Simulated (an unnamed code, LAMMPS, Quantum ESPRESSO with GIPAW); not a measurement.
# Si4B2Ca5O16: from melt to NMR spectrum

Aim: build a small model, relax it by DFT, and compute the NMR parameters of every atom, sorted by its surroundings. The system is a borosilicate glass of 27 atoms, Si4B2Ca5O16. Measured values for like units in real glasses exist for 11B in B[3]; they stand at the end.

### 1. A classical quench

A glass has no crystal structure to start from, so one is made by melting and cooling.

4 SiO2, 1 B2O3 and 5 CaO are placed at random in a cube, melted at 2200 K and cooled at 20 K/ps under a pair potential with partial charges, then annealed from 600 K and put through a short minimisation. The parameters are a working set for making starting structures, not a validated force field for this composition.

File glass.data:

```
glass

27 atoms
4 atom types

0 7.3372 xlo xhi
0 7.3372 ylo yhi
0 7.3372 zlo zhi

Masses

1 28.085 # Si
2 10.810 # B
3 40.078 # Ca
4 15.999 # O

Atoms # charge

1 1 1.8900 6.8160 0.1752 2.0342
2 1 1.8900 6.2342 0.3100 7.0761
3 1 1.8900 7.2174 4.1765 4.0054
4 1 1.8900 5.4905 3.1859 3.7907
5 2 1.4175 5.7725 2.2738 5.7520
6 2 1.4175 0.7925 3.3537 6.9259
7 3 0.9450 2.2304 1.8100 3.7925
8 3 0.9450 4.8541 5.4187 3.8253
9 3 0.9450 5.2034 4.1110 5.6747
10 3 0.9450 5.1364 3.1154 0.4133
11 3 0.9450 6.0872 5.3408 6.8077
12 4 -0.9450 2.5296 0.5744 5.5873
13 4 -0.9450 2.7579 6.3139 3.0130
14 4 -0.9450 5.7397 5.4781 1.6079
15 4 -0.9450 3.2395 3.2570 3.0428
16 4 -0.9450 1.9333 5.9978 4.7838
17 4 -0.9450 0.6791 1.9711 2.2252
18 4 -0.9450 4.9476 1.6400 1.6368
19 4 -0.9450 0.4519 0.4433 4.9633
20 4 -0.9450 0.4010 5.5002 2.3551
21 4 -0.9450 2.9612 2.1557 6.5101
22 4 -0.9450 3.6120 0.5389 2.2831
23 4 -0.9450 6.9749 3.7182 1.3922
24 4 -0.9450 3.5740 5.6181 0.7928
25 4 -0.9450 4.5367 0.0948 4.9090
26 4 -0.9450 3.0579 2.3373 1.2127
27 4 -0.9450 3.7851 4.0418 6.7394
```

File in.glass:

```
units metal
atom_style charge
boundary p p p
read_data glass.data
pair_style hybrid/overlay coul/dsf 0.25 8.0 buck 7.0 pedone 4.0
pair_coeff * * coul/dsf
pair_coeff 1 1 pedone 0.0 1.0 1.0 20.0 # short-range wall
pair_coeff 1 2 buck 337.7 0.29 0.0 # Si-B
pair_coeff 1 2 pedone 0.0 1.0 1.0 20.0 # short-range wall
pair_coeff 1 3 pedone 0.0 1.0 1.0 20.0 # short-range wall
pair_coeff 1 4 buck 50306.1 0.161 46.2978 # Si-O
pair_coeff 1 4 pedone 0.0 1.0 1.0 0.3 # short-range wall
pair_coeff 2 2 buck 484.4 0.35 0.0 # B-B
pair_coeff 2 2 pedone 0.0 1.0 1.0 20.0 # short-range wall
pair_coeff 2 3 pedone 0.0 1.0 1.0 20.0 # short-range wall
pair_coeff 2 4 buck 206941.81 0.124 35.0018 # B-O
pair_coeff 2 4 pedone 0.0 1.0 1.0 0.3 # short-range wall
pair_coeff 3 3 pedone 0.0 1.0 1.0 20.0 # short-range wall
pair_coeff 3 4 buck 155667.7 0.178 42.2597 # Ca-O
pair_coeff 3 4 pedone 0.0 1.0 1.0 0.3 # short-range wall
pair_coeff 4 4 buck 9022.79 0.265 85.0921 # O-O
pair_coeff 4 4 pedone 0.0 1.0 1.0 30.0 # short-range wall
neigh_modify every 1 delay 0 check yes one 4000
minimize 1e-6 1e-6 300 3000
reset_timestep 0
timestep 0.001
velocity all create 2200 6476 mom yes rot yes
thermo_style custom step temp pe press vol density
thermo 5000
fix 1 all nvt temp 2200 2200 0.1
run 20000
unfix 1
timestep 0.002
thermo 3958
dump 1 all custom 9500 quench.dump id type xs ys zs
dump_modify 1 sort id
fix 2 all nvt temp 2200 300 0.1
run 47500
unfix 2
undump 1
thermo 2500
fix 3 all nvt temp 600 300 0.1
run 15000
unfix 3

minimize 1e-10 1e-8 2000 20000
write_dump all custom final.dump id type xs ys zs modify sort id
```

On the command line:

```
$ lmp -in in.glass -log none -nocite
```

Numbers of over 12 decimals in the logs are rounded to 6 here.

What it wrote:

```text
LAMMPS
  orthogonal box = (0 0 0) to (7.3372 7.3372 7.3372)
  27 atoms
   Step          Temp          E_pair         E_mol          TotEng         Press
       155   0             -250.62713      0             -250.62713     -13526.754
155 steps with 27 atoms
Minimization stats:
  Stopping criterion = linesearch alpha is zero
  Energy initial, next-to-last, final =
   Step          Temp          PotEng         Press          Volume        Density
         0   2200          -250.62713      6466.7397      394.99452      2.4817372
      5000   2866.8576     -241.9835      -23198.87       394.99452      2.4817372
     10000   2040.3443     -244.17165      67862.399      394.99452      2.4817372
     15000   2609.6859     -243.32221     -14227.253      394.99452      2.4817372
     20000   2086.6713     -245.89654     -48142.385      394.99452      2.4817372
20000 steps with 27 atoms
   Step          Temp          PotEng         Press          Volume        Density
     20000   2086.6713     -245.89654     -48142.385      394.99452      2.4817372
     23748   1671.0036     -245.64515     -9265.3658      394.99452      2.4817372
     27706   2116.6533     -245.32415     -23411.945      394.99452      2.4817372
     31664   1752.2039     -245.80275      2270.1662      394.99452      2.4817372
     35622   1607.2196     -246.39897     -530.07552      394.99452      2.4817372
     39580   1802.1186     -246.18318      5954.2635      394.99452      2.4817372
     43538   1260.4018     -248.14071     -15726.092      394.99452      2.4817372
     47496   1003.8318     -248.18069     -93963.67       394.99452      2.4817372
     51454   984.2696      -249.66235     -40481.31       394.99452      2.4817372
     55412   984.2669      -249.03625      12966.874      394.99452      2.4817372
     59370   719.153       -250.12638     -27698.272      394.99452      2.4817372
     63328   435.68075     -250.29026     -17525.827      394.99452      2.4817372
     67286   238.40226     -251.19861     -70656.604      394.99452      2.4817372
     67500   343.13587     -251.408       -32309.55       394.99452      2.4817372
47500 steps with 27 atoms
   Step          Temp          PotEng         Press          Volume        Density
     67500   343.13587     -251.408       -32309.55       394.99452      2.4817372
     70000   496.6175      -250.74359     -28258.787      394.99452      2.4817372
     72500   417.42206     -250.59197     -28320.739      394.99452      2.4817372
     75000   373.69355     -250.90994     -44820.373      394.99452      2.4817372
     77500   419.24883     -251.36051     -31364.87       394.99452      2.4817372
     80000   320.24069     -251.05634     -14819.099      394.99452      2.4817372
     82500   237.13895     -251.67012     -40878.569      394.99452      2.4817372
15000 steps with 27 atoms
   Step          Temp          PotEng         Press          Volume        Density
     82500   237.13895     -251.67012     -40878.569      394.99452      2.4817372
     82526   237.13895     -252.59167     -38808.791      394.99452      2.4817372
26 steps with 27 atoms
Minimization stats:
  Stopping criterion = linesearch alpha is zero
  Energy initial, next-to-last, final =
     -251.670115172286  -252.591671016096  -252.591671016096
```

### 2. DFT relaxation

NMR parameters follow bond lengths and angles closely, so the start is relaxed by DFT first. Cell and atoms are free.

This step: DFT, PBE, plane waves, PAW, scalar-relativistic, relaxation; PAW set soft_1 (unnamed code).

File input.yaml:

```yaml
crystal:
  lattice:
    - [7.3372, 0.0, 0.0]
    - [0.0, 7.3372, 0.0]
    - [0.0, 0.0, 7.3372]
  atoms:
    - { symbol: Si, position: [0.038878, 0.997579, 0.935555] }
    - { symbol: Si, position: [0.168519, 0.671953, 0.144788] }
    - { symbol: Si, position: [0.919911, 0.312965, 0.18615] }
    - { symbol: Si, position: [0.317833, 0.203886, 0.736941] }
    - { symbol: B, position: [0.77953, 0.725775, 0.568829] }
    - { symbol: B, position: [0.640292, 0.209168, 0.958332] }
    - { symbol: Ca, position: [0.014418, 0.999326, 0.461989] }
    - { symbol: Ca, position: [0.853285, 0.383222, 0.692424] }
    - { symbol: Ca, position: [0.28551, 0.665656, 0.70074] }
    - { symbol: Ca, position: [0.486959, 0.982865, 0.330867] }
    - { symbol: Ca, position: [0.674046, 0.721514, 0.005364] }
    - { symbol: O, position: [0.056178, 0.486734, 0.193095] }
    - { symbol: O, position: [0.759758, 0.342908, 0.027058] }
    - { symbol: O, position: [0.224386, 0.788379, 0.32529] }
    - { symbol: O, position: [0.305696, 0.158691, 0.521631] }
    - { symbol: O, position: [0.836275, 0.270067, 0.38518] }
    - { symbol: O, position: [0.029737, 0.131999, 0.114065] }
    - { symbol: O, position: [0.353398, 0.648348, 0.025761] }
    - { symbol: O, position: [0.172512, 0.363843, 0.782822] }
    - { symbol: O, position: [0.021226, 0.792264, 0.019646] }
    - { symbol: O, position: [0.958288, 0.698691, 0.626419] }
    - { symbol: O, position: [0.74653, 0.809236, 0.402265] }
    - { symbol: O, position: [0.523665, 0.247859, 0.813059] }
    - { symbol: O, position: [0.625644, 0.045659, 0.052043] }
    - { symbol: O, position: [0.8944, 0.062498, 0.78162] }
    - { symbol: O, position: [0.638166, 0.662221, 0.678336] }
    - { symbol: O, position: [0.239934, 0.017256, 0.838711] }
  symmetry: { detect: false }
kpoints:
  mp_grid: { grid: [2, 2, 2] }
scf:
  occupations: { method: fermi_dirac, width: 0.05 }
hamiltonian:
  xc: pbe
  pseudopotentials: { kind: paw, paw: { folder: soft_1 } }
output:
  forces: true
  stress: true
relax:
  f_tol: 0.04
  max_steps: 100
  escape_saddle: false
  cell: { stress_tol: 0.4, fix: [] }
```

On the command line:

```
$ dft run input.yaml --threads 8 --pin off --max-ram 14336MiB --backend cpu --events-out ev --progress --plain --runs-dir out
```

What it wrote:

```text
Engine: dft, aarch64-unknown-linux-gnu
Pseudopotentials: kind: paw
Pseudopotential: Si, paw, valence charge 4, recommended cutoff 420 eV (normal), soft_1/Si.paw
Pseudopotential: B, paw, valence charge 3, recommended cutoff 420 eV (normal), soft_1/B.paw
Pseudopotential: Ca, paw, valence charge 10, recommended cutoff 420 eV (normal), soft_1/Ca.paw
Pseudopotential: O, paw, valence charge 6, recommended cutoff 420 eV (normal), soft_1/O.paw
Functional definition: PBE
  parameter kappa = 0.804
  parameter beta = 0.066725
  exchange = pbe_x(kappa = kappa, mu = beta*pi^2/3)
  correlation = pbe_c(beta = beta)
Crystal: 27 atoms, lattice volume = 394.995 Å³
Basis set: ecut = 420 eV, 7809 PW (Γ), exchange–correlation on 100×100×100 points (8 copies of the dense FFT grid, shifted against one another)
Bands: 111, of which v1, the nominal top of the filled ones, is band 84 counted from 1 (83 counted from 0)
Symmetry: 1 space group operations
k-points: 8
Non-local potential: Si, projectors of the file, l = 0: 2, l = 1: 2, l = 2: 1
Non-local potential: B, projectors of the file, l = 0: 2, l = 1: 2, l = 2: 1
Non-local potential: Ca, projectors of the file, l = 0: 3, l = 1: 2, l = 2: 2
Non-local potential: O, projectors of the file, l = 0: 2, l = 1: 2, l = 2: 1
PAW form: soft (Blöchl's): semilocal exchange-correlation on the pseudo side does not see the compensation charge
PAW one-centre angular grid: Si, 110 points (default); XC on 64 Gauss nodes
PAW one-centre angular grid: B, 110 points (default); XC on 64 Gauss nodes
PAW one-centre angular grid: Ca, 110 points (default); XC on 64 Gauss nodes
PAW one-centre angular grid: O, 110 points (default); XC on 64 Gauss nodes
Initial density: superposition of atomic densities (chi_scale 0.1, normalization cell, long waves kept (reshape's long-wave potential 0.43 eV rms))
Initial wavefunctions: pseudopotential atomic-orbital guess
Functional: x = pbe(κ = 0.804, μ = 0.219515), c = pbe(β = 0.066725)
SCF iter   1: F=—  HF=-21067.960015 eV  |F-HF|=—  |Δ(HF+E_count)|=         —  Δρ=7.50e-2  dr2=3.95e1  ethr=3.10e-3  ⟨swp⟩=9.5  Hψ=4893  notcnv=0  defer=15
preconditioner: auto → Resta (q_TF=auto, 2.366 Å⁻¹)  ε∞=5.1  [insulator: Δε(μ)=2.247 eV  Ē_g=10.430 eV  σ=0.050 eV  W_gap=1.00  n_scr=80 (ndim 8)  ℏωp=21.1 eV  f_vac=0.043  D(μ)=0.00/eV (n_scr^D=0)  ε∞_Penn≈5.1]
SCF iter   2: F=—  HF=-21057.692765 eV  |F-HF|=—  |Δ(HF+E_count)|=    1.03e1  Δρ=3.78e-2  dr2=1.17e1  ethr=3.10e-3  ⟨swp⟩=3.8  Hψ=1821  notcnv=0  defer=164
SCF iter   3: F=—  HF=-21054.160150 eV  |F-HF|=—  |Δ(HF+E_count)|=    3.53e0  Δρ=1.51e-2  dr2=1.52e0  ethr=3.10e-3  ⟨swp⟩=4.0  Hψ=1823  notcnv=0  defer=169
SCF iter   4: F=—  HF=-21053.847197 eV  |F-HF|=—  |Δ(HF+E_count)|=   3.13e-1  Δρ=8.34e-3  dr2=2.91e-1  ethr=9.04e-4  ⟨swp⟩=4.1  Hψ=1574  notcnv=0  defer=170
SCF iter   5: F=—  HF=-21053.826435 eV  |F-HF|=—  |Δ(HF+E_count)|=   2.08e-2  Δρ=2.76e-3  dr2=4.28e-2  ethr=1.73e-4  ⟨swp⟩=4.4  Hψ=1284  notcnv=0  defer=171
SCF iter   6: F=—  HF=-21053.840534 eV  |F-HF|=—  |Δ(HF+E_count)|=   1.41e-2  Δρ=2.09e-3  dr2=1.53e-2  ethr=2.55e-5  ⟨swp⟩=3.2  Hψ=1342  notcnv=0  defer=171
SCF iter   7: F=—  HF=-21053.841819 eV  |F-HF|=—  |Δ(HF+E_count)|=   1.28e-3  Δρ=4.38e-4  dr2=1.22e-3  ethr=9.10e-6  ⟨swp⟩=2.1  Hψ=1482  notcnv=0  defer=170
SCF iter   8: F=—  HF=-21053.843484 eV  |F-HF|=—  |Δ(HF+E_count)|=   1.67e-3  Δρ=3.15e-4  dr2=3.69e-4  ethr=7.28e-7  ⟨swp⟩=2.0  Hψ=1207  notcnv=0  defer=170
SCF iter   9: F=—  HF=-21053.843572 eV  |F-HF|=—  |Δ(HF+E_count)|=   8.79e-5  Δρ=1.19e-4  dr2=6.45e-5  ethr=2.20e-7  ⟨swp⟩=2.0  Hψ=1182  notcnv=0  defer=170
SCF iter  10: F=—  HF=-21053.842545 eV  |F-HF|=—  |Δ(HF+E_count)|=   1.03e-3  Δρ=3.78e-5  dr2=8.37e-6  ethr=3.84e-8  ⟨swp⟩=2.0  Hψ=1365  notcnv=0  defer=170
[...]
SCF converged after 4 iterations
Free energy (F): -21055.833499 eV
Harris-Foulkes:  -21055.833499 eV  (|F-HF|=3.11e-9)
Internal energy: -21055.833499 eV  (E = F + TS)
E sigma→0 (E₀):  -21055.833499 eV
Fermi energy:    6.620135 eV
--- Per-component energies (eV) ---
  E_band       = -1095.051625
  E_kinetic    = 4281.341674
  E_local      = -11698.241163  (includes V_loc(G=0)·N_el)
  E_nonlocal   = 1391.953724
  E_hartree    = 4274.246103
  E_xc         = -2090.499046
  E_vxc        = -2541.932580  (∫ρ·V_xc dr)
  E_paw        = -9141.335397  (= ΣΔE_a)
  E_vpaw       = -1076.679087  (= ΣTr[D̂ρ^β])
  E_aug_tail   = 0.012745  (compensation charges beyond the density's cutoff)
  E_ewald      = -8073.312138
  E_smearing   = -0.000000  (= −TS)
  E_closure    = 0.000000  (closes the sum)
  Σ components = -21055.833499   (vs F -21055.833499, Δ=0.00e0)
--- Forces (eV/Å), atoms counted from 1 ---
  atom   1  Si    -0.00498206    -0.00947469    -0.02353299
  atom   2  Si     0.00527716    -0.00121869     0.00512591
  atom   3  Si    -0.02157682    -0.00424688    -0.02381660
  atom   4  Si    -0.00834781    -0.01474733     0.00023581
  atom   5  B     -0.01508759    -0.01494419     0.01260949
  atom   6  B      0.00342087    -0.00537437     0.01606698
  atom   7  Ca     0.00169186     0.00903220    -0.00489919
  atom   8  Ca     0.00110252     0.00543952    -0.00218295
  atom   9  Ca     0.00183201     0.00259329     0.00290708
  atom  10  Ca    -0.00254977     0.00990512     0.00066538
  atom  11  Ca     0.00232356    -0.00239733    -0.00917686
  atom  12  O      0.01078793    -0.00130541     0.01449786
  atom  13  O      0.01701862     0.00792150    -0.00379932
  atom  14  O     -0.00281567     0.00539728    -0.00495378
[...]
atom  23  O     -0.00105385     0.00428641    -0.00047032
  atom  24  O     -0.00499912    -0.00129397     0.00499957
  atom  25  O      0.00240847     0.00078678     0.01464913
  atom  26  O     -0.00989805     0.00517815    -0.00055249
  atom  27  O     -0.00578029     0.01080042    -0.00217775
  max |Σ_I F_I| component: 9.60e-6 eV/Å
--- Stress (GPa, compression-positive) ---
        0.030146      -0.033477      -0.021666
       -0.033478       0.052947       0.035146
       -0.021665       0.035143       0.018205
  P = ⅓ Tr σ = 0.0338 GPa (0.338 kbar)
--- Relaxed structure (22 steps of the walk, 20 accepted, 2 SCFs on fresh bases) ---
  F+E_penalty+E_count = -21055.83349879 eV   max|allowed force component| = 2.978e-2 eV/Å   (the final SCF, on the basis selected at the relaxed cell)
  cell:  # Å, volume = 373.9873 Å³
    - [7.126629, -0.391993, -0.170500]
    - [-0.391993, 7.506637, 0.276206]
    - [-0.170500, 0.276206, 7.024535]
  atoms:
    - { symbol: Si, position: [0.046250, 1.009663, 0.944509] }
    - { symbol: Si, position: [0.187732, 0.682138, 0.170700] }
    - { symbol: Si, position: [0.932656, 0.301350, 0.191907] }
    - { symbol: Si, position: [0.320907, 0.209688, 0.700991] }
    - { symbol: B, position: [0.743826, 0.721393, 0.564163] }
    - { symbol: B, position: [0.625517, 0.208666, 0.965310] }
    - { symbol: Ca, position: [0.026295, 0.963540, 0.441654] }
    - { symbol: Ca, position: [0.868186, 0.351300, 0.671441] }
    - { symbol: Ca, position: [0.267409, 0.660412, 0.702162] }
    - { symbol: Ca, position: [0.530907, 0.990697, 0.380110] }
    - { symbol: Ca, position: [0.663878, 0.779370, -0.010239] }
    - { symbol: O, position: [0.064029, 0.486973, 0.219065] }
    - { symbol: O, position: [0.773710, 0.342672, 0.015558] }
    - { symbol: O, position: [0.250807, 0.777036, 0.367968] }
    - { symbol: O, position: [0.318553, 0.148740, 0.488136] }
    - { symbol: O, position: [0.839808, 0.216796, 0.388009] }
    - { symbol: O, position: [0.058838, 0.145525, 0.121977] }
    - { symbol: O, position: [0.353476, 0.670006, 0.027190] }
    - { symbol: O, position: [0.188178, 0.365517, 0.728014] }
    - { symbol: O, position: [0.021835, 0.806303, 0.057021] }
    - { symbol: O, position: [0.910427, 0.661013, 0.645409] }
    - { symbol: O, position: [0.744852, 0.792287, 0.374605] }
    - { symbol: O, position: [0.541693, 0.262532, 0.786884] }
    - { symbol: O, position: [0.582615, 0.057067, 0.070050] }
    - { symbol: O, position: [0.873997, 0.039726, 0.794881] }
    - { symbol: O, position: [0.585769, 0.729195, 0.670560] }
    - { symbol: O, position: [0.242825, 0.020960, 0.830946] }
```

It took 58 s on 8 threads of Arm Neoverse V2, shared host; peak memory 1.7 GiB.

The steps of the relaxation (22 of 24):

```
step  energy less that of the first step (eV)  largest force component (eV/Å)  pressure (GPa)  volume (Å³)
   1                                   0.0000                          3.1806           -3.19       394.99
   2                                  -1.4866                          1.6602            1.06       371.87
   3                                  -1.6949                          0.9821            0.54       374.05
   4                                  -1.5786                          2.5491           -0.52       377.65
   5                                  -1.8646                          0.2950            0.26       373.90
   6                                  -1.8968                          0.2400           -0.04       373.36
   8                                  -1.9314                          0.1493           -0.22       374.58
   9                                  -1.9409                          0.1841            0.02       374.07
  10                                  -1.9506                          0.2578            0.22       373.45
  11                                  -1.9558                          0.3174            0.22       372.42
  12                                  -1.9592                          0.1918           -0.04       373.01
  13                                  -1.9601                          0.1748            0.00       373.26
  14                                  -1.9643                          0.1093            0.07       373.06
  15                                  -1.9646                          0.0994            0.00       373.20
  16                                  -1.9669                          0.0415            0.00       373.63
  17                                  -1.9682                          0.0185           -0.01       373.44
  19                                  -1.9827                          0.1231            0.00       374.33
  20                                  -1.9872                          0.0702            0.01       374.02
  21                                  -1.9872                          0.0750            0.00       374.08
  22                                  -1.9862                          0.2346            0.01       373.81
  23                                  -1.9884                          0.0297            0.02       373.99
 24*                                  -1.9909                          0.0298            0.03       373.99
```

Relaxation steps marked * repeat the geometry before them on a plane-wave basis chosen anew for their cell, so energy and pressure can jump there. Other such steps can lie between the rows shown. Relaxation steps 4, 22 were tried and not accepted.

```csv
cell as run,before,after,change
a (Å),7.337,7.139,-2.7 %
b (Å),7.337,7.522,+2.5 %
c (Å),7.337,7.032,-4.2 %
α (°),90.00,85.58,-4.9 %
β (°),90.00,92.88,+3.2 %
γ (°),90.00,96.18,+6.9 %
volume (Å³/atom),14.63,13.85,-5.3 %
```

The atoms that moved most (Å, as changes of fractional coordinates times the final cell):

```
atom      dx      dy      dz  length
 O26  -0.398   0.521  -0.027   0.657
Ca10   0.302   0.055   0.341   0.458
Ca11  -0.092   0.434  -0.092   0.453
 O21  -0.330  -0.259   0.131   0.439
 O19   0.120  -0.009  -0.387   0.406
 O16   0.046  -0.400   0.005   0.403
 O24  -0.314   0.107   0.137   0.359
 O14   0.185  -0.084   0.292   0.356
```

The relaxed structure:

```xyz
27
Lattice="7.1266 -0.3920 -0.1705 -0.3920 7.5066 0.2762 -0.1705 0.2762 7.0245" Properties=species:S:1:pos:R:3 pbc="T T T"
Si   -0.2272    7.8219    6.9057
Si    1.0414    5.0941    1.3555
Si    6.4958    1.9495    1.2723
Si    2.0853    1.6419    4.9273
B     4.9220    5.2795    4.0354
B     4.2114    1.5878    6.7318
Ca   -0.2656    7.3446    3.3641
Ca    5.9351    2.4822    4.6656
Ca    1.5271    5.0466    5.0692
Ca    3.3304    7.3337    2.8532
Ca    4.4275    5.5874    0.0302
O     0.2281    3.6909    1.6624
O     5.3770    2.2733    0.0720
O     1.4201    5.8362    2.7567
O     2.1287    1.1265    3.4157
O     5.8339    1.4054    2.6423
O     0.3415    1.1030    0.8870
O     2.2518    4.8984    0.3158
O     1.0737    2.8711    5.1828
O    -0.1702    6.0598    0.6195
O     6.1191    4.7834    4.5610
O     4.9338    5.7589    2.7233
O     3.6234    1.9757    5.5076
O     4.1178    0.2194    0.4085
O     6.0775    0.1752    5.4456
O     3.7744    5.4294    4.8119
O     1.5806    0.2917    5.8014
```

[end of part 1 of 3]

[Banner, clock, file and message-heading lines were taken out of the pw.x and gipaw.x logs.]

[Logs are printed without paths, hosts, clocks, repeated set-up lines and the standing remarks that a program may print on its own settings, such as how far it seeks lower states.]

[Hosts, paths, dates, database ids (printed as entryN), source tags and the programs' standing remarks are cut or masked in the printed files.]

[Where a shifted k mesh is named, it is that of the shielding runs; field gradients and relaxations by the unnamed code can have run on the unshifted mesh.]

[This study's Quantum ESPRESSO runs used a patched development version (8.0dev).]
